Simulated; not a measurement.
Computed results, one entry a study.

```xyz
32
Lattice="3.026 0.000 0.000 0.000 3.026 0.000 0.000 0.000 63.390" Properties=species:S:1:pos:R:3 subject="Current across vacuum gaps: V(100) / 4.0 Å vacuum / V(100) and others" method="plane-wave DFT, PBE, PAW files; density and current solved under bias between two reservoirs (Landauer), atoms on ideal sites; PAW set soft_1 (and 2 further levels or steps)" program="unnamed code" settings_of_one_run="cutoff 420 eV, 6×6×1 k-mesh, Fermi-Dirac occupations, smearing width 0.1 eV, left face V(100), right face V(100), gap 4 A, plane to plane, PAW set soft 1" cost="2 runs, 25 min in all on 4 threads of Intel Xeon Platinum 8488C (Sapphire Rapids), shared host (the runs of this entry)" notes="This run has no spin polarisation, although V can carry a moment. The program’s warnings: xc potential rough in thin density. That is far under a work function; overlap of the surface potentials can’t be assumed to explain it, and resonant states of the two faces may carry the current." i_v_at_0p4_v_gap_4_a="0.2822 G0 per cell" i_v_at_0p4_v_gap_5p5_a="0.07070 G0 per cell" decay_constant_beta_between_the_two_widest_gaps="0.923 Å⁻¹" apparent_barrier_2beta_2_8m_from_the_widest_gaps="0.811 eV"
V     0.000    0.000    7.000
V     1.513    1.513    8.513
V     0.000    0.000   10.026
V     1.513    1.513   11.539
V     0.000    0.000   13.052
V     1.513    1.513   14.565
V     0.000    0.000   16.078
V     1.513    1.513   17.591
V     0.000    0.000   19.104
V     1.513    1.513   20.617
V     0.000    0.000   22.130
V     1.513    1.513   23.643
V     0.000    0.000   25.156
V     1.513    1.513   26.669
V     0.000    0.000   28.182
V     1.513    1.513   29.695
V     1.513    1.513   33.695
V     0.000    0.000   35.208
V     1.513    1.513   36.721
V     0.000    0.000   38.234
V     1.513    1.513   39.747
V     0.000    0.000   41.260
V     1.513    1.513   42.773
V     0.000    0.000   44.286
V     1.513    1.513   45.799
V     0.000    0.000   47.312
V     1.513    1.513   48.825
V     0.000    0.000   50.338
V     1.513    1.513   51.851
V     0.000    0.000   53.364
V     1.513    1.513   54.877
V     0.000    0.000   56.390
```

[Logs are printed without paths, hosts, clocks, repeated set-up lines and the standing remarks that a program may print on its own settings, such as how far it seeks lower states.]

[Hosts, paths, dates, database ids (printed as entryN), source tags and the programs' standing remarks are cut or masked in the printed files.]
